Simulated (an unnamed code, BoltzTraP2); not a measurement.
**Rb3SCl (invented, antiperovskite type): deformation potentials from strained cells**

Aim: how do the band edges of Rb3SCl (invented, antiperovskite type) move and split under small strains? The cell was relaxed beforehand at this level; its volume lies 17.8 % under that of the starting entry.

Method: DFT PBE, scalar-relativistic, plane waves, PAW, in the unnamed code.

## 1. Starting point

It takes space group Pm-3m (No. 221, cubic). Conventional cell: a = 6.301 Å, b = 6.301 Å, c = 6.301 Å, α = 90.00°, β = 90.00°, γ = 90.00°. Nearest to Cl lie 12 Rb at 4.46 Å. S has 6 Rb at 3.15 Å nearest. Nearest to Rb lie 2 S at 3.15 Å. Farther neighbours and most contacts between anions are not listed.

As a file:

```cif
data_structure
_symmetry_space_group_name_H-M 'P 1'
_symmetry_Int_Tables_number 1
_cell_length_a 6.3006
_cell_length_b 6.3006
_cell_length_c 6.3006
_cell_angle_alpha 90.000
_cell_angle_beta 90.000
_cell_angle_gamma 90.000
_cell_volume 250.12
loop_
_atom_site_label
_atom_site_type_symbol
_atom_site_fract_x
_atom_site_fract_y
_atom_site_fract_z
_atom_site_occupancy
Cl1 Cl 0.00000 0.00000 0.00000 1
S2 S 0.50000 0.50000 0.50000 1
Rb3 Rb 0.50000 0.50000 0.00000 1
Rb4 Rb 0.50000 0.00000 0.50000 1
Rb5 Rb 0.00000 0.50000 0.50000 1
```

## 2. Tighter thresholds

The runs that follow take small differences, which need a base closer to rest than an ordinary relaxation gives.

The input, input.yaml:

```yaml
crystal:
  lattice:
    - [6.3005866649, 0.0, 0.0]
    - [0.0, 6.3005866649, 0.0]
    - [0.0, 0.0, 6.3005866649]
  atoms:
    - { symbol: Cl, position: [0.0, 0.0, 0.0] }
    - { symbol: S, position: [0.5, 0.5, 0.5] }
    - { symbol: Rb, position: [0.5, 0.5, 0.0] }
    - { symbol: Rb, position: [0.5, 0.0, 0.5] }
    - { symbol: Rb, position: [0.0, 0.5, 0.5] }
kpoints:
  mp_grid: { grid: [4, 4, 4] }
hamiltonian:
  xc: pbe
scf:
  occupations: { method: fixed }
output:
  forces: true
  stress: true
  eigenvalues: true
relax:
  adjacent_minimum: "off"
  f_tol: 0.001
  max_steps: 60
  cell: { stress_tol: 0.01 }
```

The run is started by

```bash
$ dft run input.yaml --threads 4 --pin off --max-ram 9216MiB --backend cpu --events-out ev --progress --plain --runs-dir out
```

Numbers of over 12 decimals in the logs are rounded to 6 here.

The log of the run:

```text
Engine: dft, aarch64-unknown-linux-gnu
Pseudopotentials: kind: paw
Pseudopotential: Cl, paw, valence charge 7, recommended cutoff 420 eV (normal), Cl.paw
Pseudopotential: S, paw, valence charge 6, recommended cutoff 420 eV (normal), S.paw
Pseudopotential: Rb, paw, valence charge 9, recommended cutoff 420 eV (normal), Rb.paw
Functional definition: PBE
  parameter kappa = 0.804
[...]
F+E_penalty+E_count = -11789.61211399 eV   max|allowed force component| = 9.769e-30 eV/Å   (the final SCF, on the basis selected at the relaxed cell)
  cell:  # Å, volume = 249.4349 Å³
    - [6.294855, 0, 0]
    - [0, 6.294855, 0.0]
    - [0, 0.0, 6.294855]
  atoms:
    - { symbol: Cl, position: [0, 0, 0] }
    - { symbol: S, position: [0.5, 0.5, 0.5] }
    - { symbol: Rb, position: [0.5, 0.5, 0] }
    - { symbol: Rb, position: [0.5, 0, 0.5] }
    - { symbol: Rb, position: [0, 0.5, 0.5] }
[key lines of the parts left out:]
SCF converged after 8 iterations
Free energy (F): -11789.612114 eV
Fermi energy:    1.795298 eV
P = ⅓ Tr σ = 0.0000 GPa (0.000 kbar)
```

Wall time 4.6 s (4 threads of Arm Neoverse V2, shared host); peak memory 0.54 GiB.

Little changed from the start: no atom moved by 0.005 Å and no cell edge by 0.1 %.

Numbers from this step:

```
free energy                         : -11789.6121 eV
pressure                            : 6.28e-6 GPa
energy per atom                     : -2357.9224 eV
volume per atom                     : 49.89 Å³
VBM k                               : 0, 0, 0
CBM k                               : 0, 0, 0
gap on the ground-state mesh        : 1.408 eV
direct gap on the ground-state mesh : 1.408 eV
```

## 3. Curvature at the band edges

Central differences along 13 directions give the curvature at each extremum. Two step lengths are used, which the caption names.

The input, input.yaml:

```yaml
crystal:
  lattice:
    - [6.2948550872, 0.0, 0.0]
    - [0.0, 6.2948550872, 0.0]
    - [0.0, 0.0, 6.2948550872]
  atoms:
    - { symbol: Cl, position: [0.0, 0.0, 0.0] }
    - { symbol: S, position: [0.5, 0.5, 0.5] }
    - { symbol: Rb, position: [0.5, 0.5, 0.0] }
    - { symbol: Rb, position: [0.5, 0.0, 0.5] }
    - { symbol: Rb, position: [0.0, 0.5, 0.5] }
kpoints:
  mp_grid: { grid: [4, 4, 4] }
hamiltonian:
  xc: pbe
scf:
  occupations: { method: gaussian, width: 0.01 }
  n_extra_bands: 11
output:
  eigenvalues: true
  eigenstates:
    kpoints:
      - [0.0, 0.0, 0.0]
      - [0.008014858, 0.0, 0.0]
      - [0.0, 0.008014858, 0.0]
      - [0.0, 0.0, 0.008014858]
      - [0.005667361, 0.005667361, 0.0]
      - [0.005667361, -0.005667361, 0.0]
      - [0.005667361, 0.0, 0.005667361]
      - [0.005667361, 0.0, -0.005667361]
      [... 98 more points cut here ...]
checkpoint:
  read: start.run
  write: ck
  compress: false
  write_wavefunctions: false
  write_every: 100000
```

The log of the run:

```text
Warning: checkpoint.read: basis.xc_grid differs: saved 2, current 1 (points along each axis for each point of the dense box; where the key is left out runs that use forces, runs that use the stress, dielectric runs by a finite field, finite-displacement phonons, runs of phonons.displacement_patterns under a GGA or a meta-GGA, phonons by method: dfpt, dielectric runs by the response, runs on support functions, runs on [...]
[...]
--- Band table (eV; the first three rows and the last of 10) ---
  k-point 0: bands = [... 16 lower, -0.1557, 1.7953, 1.7953, 1.7953, 3.2028, 5.2870, 5.2870, 5.9888, ... 7 higher]
  k-point 1: bands = [... 16 lower, -0.1608, 1.3538, 1.7531, 1.7531, 3.6525, 5.2886, 5.6099, 6.1219, ... 7 higher]
  k-point 2: bands = [... 16 lower, -0.1659, 0.9858, 1.7130, 1.7130, 4.5578, 4.6387, 6.1603, 6.3055, ... 7 higher]
  k-point 9: bands = [... 16 lower, -0.1977, 0.8544, 0.8544, 0.8544, 5.6625, 5.9599, 5.9599, 5.9599, ... 7 higher]
[key lines of the parts left out:]
SCF converged after 2 iterations
Free energy (F): -11789.612082 eV
Fermi energy:    2.499064 eV
```

It took 9.9 s on 4 threads; peak memory 0.69 GiB; 39 s of CPU time.

Numbers from this step:

```yaml
gap: 1.407 eV
least_direct_gap_at_the_extrema: 1.407 eV
```

Principal masses from central differences at 0.008 and 0.03 1/Å; none where several bands meet, where no mass tensor could be fitted or where the gap at the point is too small for a parabola. Band extrema:

```tsv
band	point	k1	k2	k3	valleys in the zone	degeneracy	E - E_VBM (eV)	direct gap there (eV)	m1 (m_e)	m2 (m_e)	m3 (m_e)	DOS mass of one valley (m_e)	conductivity mass (m_e)	non-parabolicity (1/eV)
conduction	Γ	0	0	0	1	1	1.407	1.407	0.438	0.438	0.438	0.438	0.438	-
valence	Γ	0	0	0	1	3	0	1.407	-	-	-	-	-	-
```

The refined gap is 1.407 eV, within a few meV of the value on the ground-state mesh. The valence top is threefold here, which spin–orbit coupling would split.

## 4. Strained cell: uniform, +0.5 %

Uniform scaling of the cell gives the volume potentials and the stiffness against it.

The cell differs from the one that the last finished run ended in (a 6.295 → 6.326 Å, b 6.295 → 6.326 Å, c 6.295 → 6.326 Å).

The input, input.yaml:

```yaml
crystal:
  lattice:
    - [6.3263293626, 0.0, 0.0]
    - [0.0, 6.3263293626, 0.0]
    - [0.0, 0.0, 6.3263293626]
  atoms:
    - { symbol: Cl, position: [0.0, 0.0, 0.0] }
    - { symbol: S, position: [0.5, 0.5, 0.5] }
    - { symbol: Rb, position: [0.5, 0.5, 0.0] }
    - { symbol: Rb, position: [0.5, 0.0, 0.5] }
    - { symbol: Rb, position: [0.0, 0.5, 0.5] }
kpoints:
  mp_grid: { grid: [4, 4, 4] }
hamiltonian:
  xc: pbe
scf:
  occupations: { method: gaussian, width: 0.01 }
  n_extra_bands: 9
output:
  forces: true
  stress: true
  eigenvalues: true
  eigenstates: { kpoints: [[0.0, 0.0, 0.0], [0.0, 0.0, 0.0]] }
  write_potential: true
  volumetric_format: npy
```

The log of the run:

```text
[...]
Crystal: 5 atoms, lattice volume = 253.195 Å³
Basis set: ecut = 420 eV, 4945 PW (Γ), exchange–correlation on 90×90×90 points (8 copies of the dense FFT grid, shifted against one another)
Bands: 29, of which v1, the nominal top of the filled ones, is band 20 counted from 1 (19 counted from 0)
Symmetry: 48 space group operations
[...]
k-points: 10 of 64
[...]
k-point 0: bands = [... 16 lower, -0.2088, 1.7033, 1.7033, 1.7033, 3.1147, 5.2029, 5.2029, 5.9121, ... 5 higher]
  k-point 1: bands = [... 16 lower, -0.2135, 1.2750, 1.6628, 1.6628, 3.5589, 5.1948, 5.5223, 6.0436, ... 5 higher]
  k-point 2: bands = [... 16 lower, -0.2182, 0.9179, 1.6242, 1.6242, 4.4626, 4.5292, 6.0700, 6.2251, ... 5 higher]
  k-point 9: bands = [... 16 lower, -0.2499, 0.7926, 0.7926, 0.7926, 5.5754, 5.8550, 5.8550, 5.8550, ... 5 higher]
[key lines of the parts left out:]
SCF converged after 6 iterations
Free energy (F): -11789.610290 eV
Fermi energy:    2.409058 eV
P = ⅓ Tr σ = -0.1532 GPa (-1.532 kbar)
```

Elapsed: 1.6 s, on 4 threads; peak memory 0.54 GiB.

From the run's Fermi level; bands 1 to 20 are filled. Levels at the listed points:

```tsv
k1	k2	k3	band 18 (eV)	band 19 (eV)	band 20 (eV)	band 21 (eV)	band 22 (eV)	band 23 (eV)
0	0	0	-0.7057	-0.7057	-0.7057	0.7057	2.794	2.794
0	0	0	-0.7057	-0.7057	-0.7057	0.7057	2.794	2.794
```

The pressure is -0.15 GPa.

The run ends at a pressure of -0.15 GPa.

## 5. Strained cell: uniform, -0.5 %

The same strain reversed: the difference of the two runs gives the linear term.

The cell differs from the one that the last finished run ended in (a 6.326 → 6.263 Å, b 6.326 → 6.263 Å, c 6.326 → 6.263 Å).

Changes to input.yaml since step 4:

```diff
@@ -2,5 +2,5 @@
   lattice:
-    - [6.3263293626, 0.0, 0.0]
-    - [0.0, 6.3263293626, 0.0]
-    - [0.0, 0.0, 6.3263293626]
+    - [6.2633808117, 0.0, 0.0]
+    - [0.0, 6.2633808117, 0.0]
+    - [0.0, 0.0, 6.2633808117]
   atoms:
```

The log of the run:

```text
[...]
Crystal: 5 atoms, lattice volume = 245.712 Å³
Basis set: ecut = 420 eV, 4801 PW (Γ), exchange–correlation on 90×90×90 points (8 copies of the dense FFT grid, shifted against one another)
Bands: 29, of which v1, the nominal top of the filled ones, is band 20 counted from 1 (19 counted from 0)
Symmetry: 48 space group operations
[...]
k-points: 10 of 64
[...]
k-point 0: bands = [... 16 lower, -0.1013, 1.8900, 1.8900, 1.8900, 3.2936, 5.3739, 5.3739, 6.0667, ... 5 higher]
  k-point 1: bands = [... 16 lower, -0.1068, 1.4350, 1.8461, 1.8461, 3.7488, 5.3853, 5.7006, 6.2013, ... 5 higher]
  k-point 2: bands = [... 16 lower, -0.1122, 1.0556, 1.8045, 1.8045, 4.6560, 4.7511, 6.2543, 6.3870, ... 5 higher]
  k-point 9: bands = [... 16 lower, -0.1442, 0.9177, 0.9177, 0.9177, 5.7512, 6.0665, 6.0665, 6.0665, ... 5 higher]
[key lines of the parts left out:]
SCF converged after 6 iterations
Free energy (F): -11789.610226 eV
Fermi energy:    2.591798 eV
P = ⅓ Tr σ = 0.1646 GPa (1.646 kbar)
```

It took 1.6 s on 4 threads; peak memory 0.53 GiB; 5.7 s of CPU time.

From the run's Fermi level; bands 1 to 20 are filled. Levels at the listed points:

```tsv
k1	k2	k3	band 18 (eV)	band 19 (eV)	band 20 (eV)	band 21 (eV)	band 22 (eV)	band 23 (eV)
0	0	0	-0.7018	-0.7018	-0.7018	0.7018	2.782	2.782
0	0	0	-0.7018	-0.7018	-0.7018	0.7018	2.782	2.782
```

The pressure is 0.16 GPa.

The run ends at a pressure of 0.16 GPa.

## 6. Strained cell: along z, +0.5 %

A stretch along z lowers the symmetry: it can split degenerate edges and shift valleys on the z axis against those on x and y.

The cell differs from the one that the last finished run ended in (a 6.263 → 6.295 Å, b 6.263 → 6.295 Å, c 6.263 → 6.326 Å).

Changes to input.yaml since step 5:

```diff
@@ -2,5 +2,5 @@
   lattice:
-    - [6.2633808117, 0.0, 0.0]
-    - [0.0, 6.2633808117, 0.0]
-    - [0.0, 0.0, 6.2633808117]
+    - [6.2948550872, 0.0, 0.0]
+    - [0.0, 6.2948550872, 0.0]
+    - [0.0, 0.0, 6.3263293626]
   atoms:
```

The log of the run:

```text
[...]
Crystal: 5 atoms, lattice volume = 250.682 Å³
Basis set: ecut = 420 eV, 4945 PW (Γ), exchange–correlation on 90×90×90 points (8 copies of the dense FFT grid, shifted against one another)
Bands: 29, of which v1, the nominal top of the filled ones, is band 20 counted from 1 (19 counted from 0)
Symmetry: 16 space group operations
[...]
k-points: 18 of 64
[...]
k-point 0: bands = [... 16 lower, -0.1728, 1.7514, 1.7710, 1.7710, 3.1735, 5.2502, 5.2686, 5.9604, ... 5 higher]
  k-point 1: bands = [... 16 lower, -0.1777, 1.3231, 1.7305, 1.7305, 3.6196, 5.2471, 5.5872, 6.0990, ... 5 higher]
  k-point 2: bands = [... 16 lower, -0.1827, 0.9662, 1.6920, 1.6920, 4.5245, 4.5909, 6.1301, 6.2777, ... 5 higher]
  k-point 17: bands = [... 16 lower, -0.2145, 0.8330, 0.8330, 0.8349, 5.6333, 5.9189, 5.9189, 5.9367, ... 5 higher]
[key lines of the parts left out:]
SCF converged after 6 iterations
Free energy (F): -11789.611572 eV
Fermi energy:    2.472266 eV
P = ⅓ Tr σ = -0.0517 GPa (-0.517 kbar)
```

Elapsed: 2.5 s, on 4 threads; peak memory 0.56 GiB; 9.2 s of CPU time.

From the run's Fermi level; bands 1 to 20 are filled. Levels at the listed points:

```tsv
k1	k2	k3	band 18 (eV)	band 19 (eV)	band 20 (eV)	band 21 (eV)	band 22 (eV)	band 23 (eV)
0	0	0	-0.7209	-0.7013	-0.7013	0.7012	2.778	2.796
0	0	0	-0.7209	-0.7013	-0.7013	0.7012	2.778	2.796
```

At this level the gap is 1.40 eV on the k-mesh of the self-consistent run, which can miss the band edges.

## 7. Strained cell: along z, -0.5 %

The opposite sign, so that central differences cancel the even orders.

The cell differs from the one that the last finished run ended in (c 6.326 → 6.263 Å).

Changes to input.yaml since step 6:

```diff
@@ -4,3 +4,3 @@
     - [0.0, 6.2948550872, 0.0]
-    - [0.0, 0.0, 6.3263293626]
+    - [0.0, 0.0, 6.2633808117]
   atoms:
```

The log of the run:

```text
[...]
Crystal: 5 atoms, lattice volume = 248.188 Å³
Basis set: ecut = 420 eV, 4913 PW (Γ), exchange–correlation on 90×90×90 points (8 copies of the dense FFT grid, shifted against one another)
Bands: 29, of which v1, the nominal top of the filled ones, is band 20 counted from 1 (19 counted from 0)
Symmetry: 16 space group operations
[...]
k-points: 18 of 64
[...]
k-point 0: bands = [... 16 lower, -0.1366, 1.8199, 1.8199, 1.8404, 3.2331, 5.3072, 5.3257, 6.0089, ... 5 higher]
  k-point 1: bands = [... 16 lower, -0.1435, 1.3854, 1.7760, 1.7760, 3.6864, 5.3320, 5.6346, 6.1449, ... 5 higher]
  k-point 2: bands = [... 16 lower, -0.1487, 1.0058, 1.7342, 1.7342, 4.5924, 4.6879, 6.1930, 6.3334, ... 5 higher]
  k-point 17: bands = [... 16 lower, -0.1797, 0.8742, 0.8759, 0.8759, 5.6918, 5.9831, 6.0014, 6.0014, ... 5 higher]
[key lines of the parts left out:]
SCF converged after 6 iterations
Free energy (F): -11789.611550 eV
Fermi energy:    2.536764 eV
P = ⅓ Tr σ = 0.0543 GPa (0.543 kbar)
```

Wall time 2.5 s (4 threads); peak memory 0.56 GiB; 9.2 s of CPU time.

From the run's Fermi level; bands 1 to 20 are filled. Levels at the listed points:

```tsv
k1	k2	k3	band 18 (eV)	band 19 (eV)	band 20 (eV)	band 21 (eV)	band 22 (eV)	band 23 (eV)
0	0	0	-0.7169	-0.7169	-0.6964	0.6964	2.77	2.789
0	0	0	-0.7169	-0.7169	-0.6964	0.6964	2.77	2.789
```

The run ends at a pressure of 0.05 GPa.

(Continued in part 2 of 2.)

[Launcher and loader lines and one remark on files are left out of these logs.]

[Logs are printed without paths, hosts, clocks, repeated set-up lines and the standing remarks that a program may print on its own settings, such as how far it seeks lower states.]

[Hosts, paths, dates, database ids (printed as entryN), source tags and the programs' standing remarks are cut or masked in the printed files.]
